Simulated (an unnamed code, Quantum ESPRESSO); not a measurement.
# BN (F-43m): third-order response

Which lines does BN (F-43m) show in Raman and infrared spectra?

Calculated with Quantum ESPRESSO 8.0 development, patched; DFT LDA, scalar-relativistic, plane waves, PseudoDojo norm-conserving pseudopotentials.

### Step 1. The structure

Symmetry: F-43m, No. 216, cubic system. Conventional cell: a = 3.626 Å, b = 3.626 Å, c = 3.626 Å, α = 90.00°, β = 90.00°, γ = 90.00°. B has 4 N at 1.57 Å nearest. Nearest to N lie 4 B at 1.57 Å. Farther neighbours and most contacts between anions are not listed.

As a file:

```cif
data_structure
_symmetry_space_group_name_H-M 'P 1'
_symmetry_Int_Tables_number 1
_cell_length_a 2.5640
_cell_length_b 2.5640
_cell_length_c 2.5640
_cell_angle_alpha 60.000
_cell_angle_beta 60.000
_cell_angle_gamma 60.000
_cell_volume 11.92
loop_
_atom_site_label
_atom_site_type_symbol
_atom_site_fract_x
_atom_site_fract_y
_atom_site_fract_z
_atom_site_occupancy
B1 B 0.00000 0.00000 0.00000 1
N2 N 0.75000 0.75000 0.75000 1
```

### Step 2. A first look

Before anything dear is run, a loose run with smearing shows whether this is a metal and how far the cell is from rest.

probe.in

```
&control
   calculation = 'scf'
   prefix = 'x'
   outdir = './tmp'
   pseudo_dir = './pseudo'
   tprnfor = .true.
   tstress = .true.
   verbosity = 'high'
/
&system
   ibrav = 2
   celldm(1) = 6.85215071
   nat = 2
   ntyp = 2
   ecutwfc = 84.0
   occupations = 'smearing'
   smearing = 'gaussian'
   degauss = 0.01
/
&electrons
   conv_thr = 1.0d-07
   mixing_beta = 0.7
   electron_maxstep = 100
/
ATOMIC_SPECIES
 B      10.8100  B.upf
 N      14.0070  N.upf
ATOMIC_POSITIONS crystal
 B      0.000000000   0.000000000   0.000000000
 N      0.750000000   0.750000000   0.750000000
K_POINTS automatic
 8 8 8 0 0 0
```

Run with:

```
$ OMP_NUM_THREADS=1 mpirun -n 2 pw.x -nk 2 -in probe.in > probe.out
```

The log of the run:

```text
[banners, grids, parts of the stress and lines that vanish by symmetry left out]
Program PWSCF v.8.0dev
     bravais-lattice index     =            2
     lattice parameter (alat)  =       6.8522  a.u.
[...]
kinetic-energy cutoff     =      84.0000  Ry
     charge density cutoff     =     336.0000  Ry
     scf convergence threshold =      1.0E-07
[...]
Exchange-correlation= SLA-PW-NOGX-NOGC
                           (   1   4   0   0   0   0   0)
[...]
24 Sym. Ops. (no inversion) found
[...]
(     0          1          0      )
                  (     0          0          1      )
[...]
(  0.0000000  1.0000000  0.0000000 )
                  (  0.0000000  0.0000000  1.0000000 )
[...]
(     1          0         -1      )
                  (     0          0         -1      )
[...]
(  0.0000000  1.0000000  0.0000000 )
[...]
(    -1          0          1      )
                  (    -1          0          0      )
[...]
(  0.0000000  0.0000000  1.0000000 )
                  (  0.0000000 -1.0000000  0.0000000 )
[...]
number of k points=    29  Gaussian smearing, width (Ry)=  0.0100
[...]
End of self-consistent calculation
[...]
the Fermi energy is    14.5874 ev
!    total energy              =     -26.85054111 Ry
[...]
convergence has been achieved in   6 iterations
[...]
atom    1 type  1   force =     0.00000000    0.00000000    0.00000000
     atom    2 type  2   force =     0.00000000    0.00000000   -0.00000000
[...]
Total force =     0.000000     Total SCF correction =     0.000000
[...]
total   stress  (Ry/bohr**3)                   (kbar)     P=     -139.20
[...]
XML data file, charge density, pseudopotentials, collected wavefunctions

   JOB DONE.
```

It took 2 s on 2 MPI ranks of Intel Xeon Platinum 8375C at 2.90GHz (Ice Lake), shared host; 3.7 s of CPU time.

This step gave:

| Property | Result |
| --- | --- |
| volume per atom | 5.959 Å³ |
| pressure | -13.92 GPa |
| gap on the k-mesh | 4.406 eV |

A gap of 4.4 eV opens on this mesh, so the crystal is taken as an insulator; the start stands at -14 GPa.

### Step 3. Relaxing the cell and atoms

The relaxation runs at a cutoff a fifth above that of the response, since stress converges more slowly with the basis than frequencies do. Forces and stress are brought to rest with tight thresholds.

relax.in

```
&control
   calculation = 'vc-relax'
   prefix = 'x'
   outdir = './tmp'
   pseudo_dir = './pseudo'
   tprnfor = .true.
   tstress = .true.
   forc_conv_thr = 2.0d-05
   etot_conv_thr = 1.0d-07
   nstep = 40
/
&system
   ibrav = 2
   celldm(1) = 6.85215071
   nat = 2
   ntyp = 2
   ecutwfc = 101
   occupations = 'fixed'
   nbnd = 6
/
&electrons
   conv_thr = 1.0d-11
   mixing_beta = 0.7
   electron_maxstep = 100
/
&ions
/
&cell
   press_conv_thr = 0.2
/
ATOMIC_SPECIES
 B      10.8100  B.upf
 N      14.0070  N.upf
ATOMIC_POSITIONS crystal
 B      0.000000000   0.000000000   0.000000000
 N      0.750000000   0.750000000   0.750000000
K_POINTS automatic
 10 10 10 0 0 0
```

Run with:

```
$ OMP_NUM_THREADS=1 mpirun -n 2 pw.x -nk 2 -in relax.in > relax.out
```

The log of the run:

```text
[banners, grids, parts of the stress and lines that vanish by symmetry left out]
[banner, memory and clock lines left out]
Program PWSCF v.8.0dev

[...]
kinetic-energy cutoff     =     101.0000  Ry
     charge density cutoff     =     404.0000  Ry
     scf convergence threshold =      1.0E-11
[...]
energy convergence thresh.=      1.0E-07
     force convergence thresh. =      2.0E-05
     press convergence thresh. =      2.0E-01
     Exchange-correlation= SLA-PW-NOGX-NOGC
                           (   1   4   0   0   0   0   0)
[...]
24 Sym. Ops. (no inversion) found
[...]
number of k points=    47
[...]
c_bands:  1 eigenvalues not converged
     c_bands:  1 eigenvalues not converged
[...]
c_bands:  1 eigenvalues not converged
[...]
End of self-consistent calculation
[...]
highest occupied, lowest unoccupied level (ev):    10.7637   15.1703
!    total energy              =     -26.85057789 Ry
[...]
convergence has been achieved in  12 iterations
[...]
atom    1 type  1   force =     0.00000000    0.00000000    0.00000000
     atom    2 type  2   force =    -0.00000000    0.00000000   -0.00000000
     Total force =     0.000000     Total SCF correction =     0.000000
[...]
total   stress  (Ry/bohr**3)                   (kbar)     P=     -138.95
[...]
number of bfgs steps    =   0
[...]
CELL_PARAMETERS (alat=  6.85215071)
[...]
ATOMIC_POSITIONS (crystal)
B               -0.0000000000        0.0000000000        0.0000000000
N                0.7500000000        0.7500000000        0.7500000000
[...]
New effective cutoffs (rho, wfc):  423.35  105.94
[...]
c_bands:  1 eigenvalues not converged
     c_bands:  1 eigenvalues not converged
[...]
End of self-consistent calculation
[...]
highest occupied, lowest unoccupied level (ev):    11.9342   16.4377
!    total energy              =     -26.85071640 Ry
[...]
convergence has been achieved in  10 iterations
[...]
atom    1 type  1   force =     0.00000000    0.00000000    0.00000000
     atom    2 type  2   force =     0.00000000    0.00000000    0.00000000
     Total force =     0.000000     Total SCF correction =     0.000000
[...]
total   stress  (Ry/bohr**3)                   (kbar)     P=      147.47
[...]
number of bfgs steps    =   1
[...]
ATOMIC_POSITIONS (crystal)
[...]
New effective cutoffs (rho, wfc):  413.69  103.52
[...]
End of self-consistent calculation
[...]
highest occupied, lowest unoccupied level (ev):    11.3595   15.8166
!    total energy              =     -26.85200203 Ry
[...]
convergence has been achieved in   6 iterations
[...]
atom    1 type  1   force =     0.00000000    0.00000000    0.00000000
     atom    2 type  2   force =     0.00000000    0.00000000    0.00000000
     Total force =     0.000000     Total SCF correction =     0.000000
[...]
total   stress  (Ry/bohr**3)                   (kbar)     P=       -0.30
[...]
number of bfgs steps    =   3
[...]
small trust_radius: resetting bfgs history
[...]
CELL_PARAMETERS (alat=  6.85215071)
[...]
ATOMIC_POSITIONS (crystal)
[...]
New effective cutoffs (rho, wfc):  413.73  103.54
[...]
End of self-consistent calculation
[...]
highest occupied, lowest unoccupied level (ev):    11.3620   15.8193
!    total energy              =     -26.85200203 Ry
[...]
convergence has been achieved in   6 iterations
[...]
atom    1 type  1   force =     0.00000000    0.00000000   -0.00000000
     atom    2 type  2   force =    -0.00000000    0.00000000   -0.00000000
     Total force =     0.000000     Total SCF correction =     0.000000
[...]
total   stress  (Ry/bohr**3)                   (kbar)     P=        0.31
[...]
number of bfgs steps    =   4
[...]
resetting bfgs history
     Message from routine bfgs:
[...]
CELL_PARAMETERS (alat=  6.85215071)
[...]
ATOMIC_POSITIONS (crystal)
[...]
New effective cutoffs (rho, wfc):  413.73  103.54
[...]
End of self-consistent calculation
[...]
highest occupied, lowest unoccupied level (ev):    11.3620   15.8193
!    total energy              =     -26.85200203 Ry
[...]
convergence has been achieved in   1 iterations
[...]
atom    1 type  1   force =     0.00000000    0.00000000    0.00000000
     atom    2 type  2   force =     0.00000000    0.00000000    0.00000000
     Total force =     0.000000     Total SCF correction =     0.000000
[...]
total   stress  (Ry/bohr**3)                   (kbar)     P=        0.31
[...]
Message from routine bfgs:
[...]
bfgs failed after   6 scf cycles and   4 bfgs steps, convergence not achieved
[...]
End of BFGS Geometry Optimization
     Final enthalpy           =     -26.8520020333 Ry
     File ./tmp/x.bfgs deleted, as requested
[...]
CELL_PARAMETERS (alat=  6.85215071)
[...]
ATOMIC_POSITIONS (crystal)
B               -0.0000000000        0.0000000000        0.0000000000
N                0.7500000000        0.7500000000        0.7500000000
[...]
XML data file, charge density, pseudopotentials, collected wavefunctions
```

Wall time 10 s (2 MPI ranks).

The run stopped without converging: the BFGS search stopped short of its thresholds.

Forces and stress had fallen to the noise beside the minimum, so the last cell was taken on.

Over 6 steps the volume went from 5.959 to 5.742 Å³ an atom and the energy fell by 9.69 meV an atom.

### Step 4. Ground state

Perturbation theory inherits every error of the wavefunctions, so the threshold is set near the limit of the arithmetic. With a gap, occupations are fixed, which also allows the response to an electric field.

scf.in

```
&control
   calculation = 'scf'
   prefix = 'x'
   outdir = './tmp'
   pseudo_dir = './pseudo'
   tprnfor = .true.
   tstress = .true.
/
&system
   ibrav = 2
   celldm(1) = 6.7677316
   nat = 2
   ntyp = 2
   ecutwfc = 84.0
   occupations = 'fixed'
   nbnd = 6
/
&electrons
   conv_thr = 1.0d-12
   mixing_beta = 0.7
   electron_maxstep = 100
/
ATOMIC_SPECIES
 B      10.8100  B.upf
 N      14.0070  N.upf
ATOMIC_POSITIONS crystal
 B      0.000000000   0.000000000   0.000000000
 N      0.750000000   0.750000000   0.750000000
K_POINTS automatic
 12 12 12 0 0 0
```

Run with:

```
$ OMP_NUM_THREADS=1 mpirun -n 2 pw.x -nk 2 -in scf.in > scf.out
```

The log of the run:

```text
[banners, grids, parts of the stress and lines that vanish by symmetry left out]
[banner, memory and clock lines left out]
Program PWSCF v.8.0dev

[...]
kinetic-energy cutoff     =      84.0000  Ry
     charge density cutoff     =     336.0000  Ry
     scf convergence threshold =      1.0E-12
[...]
Exchange-correlation= SLA-PW-NOGX-NOGC
                           (   1   4   0   0   0   0   0)
[...]
24 Sym. Ops. (no inversion) found
[...]
number of k points=    72
[...]
c_bands:  1 eigenvalues not converged
[...]
c_bands:  1 eigenvalues not converged
     c_bands:  1 eigenvalues not converged
[...]
End of self-consistent calculation
[...]
highest occupied, lowest unoccupied level (ev):    11.3621   15.8193
!    total energy              =     -26.85197993 Ry
[...]
convergence has been achieved in  17 iterations
[...]
atom    1 type  1   force =     0.00000000    0.00000000   -0.00000000
     atom    2 type  2   force =     0.00000000    0.00000000    0.00000000
     Total force =     0.000000     Total SCF correction =     0.000000
[...]
total   stress  (Ry/bohr**3)                   (kbar)     P=        0.26
[...]
XML data file, charge density, pseudopotentials, collected wavefunctions
```

Run time: 5.3 s. Hardware: 2 MPI ranks; 10 s of CPU time.

This step gave:

```
volume per atom   : 5.742 Å³
pressure          : 0.02600 GPa
gap on the k-mesh : 4.457 eV
```

The cell stands at 0.026 GPa, close enough for phonons.

(Part 1 of 3 ends here.)

[Host names and launcher messages were left out of these logs when they were recorded.]

[Logs are printed without paths, hosts, clocks, repeated set-up lines and the standing remarks that a program may print on its own settings, such as how far it seeks lower states.]

[Hosts, paths, dates, database ids (printed as entryN), source tags and the programs' standing remarks are cut or masked in the printed files.]
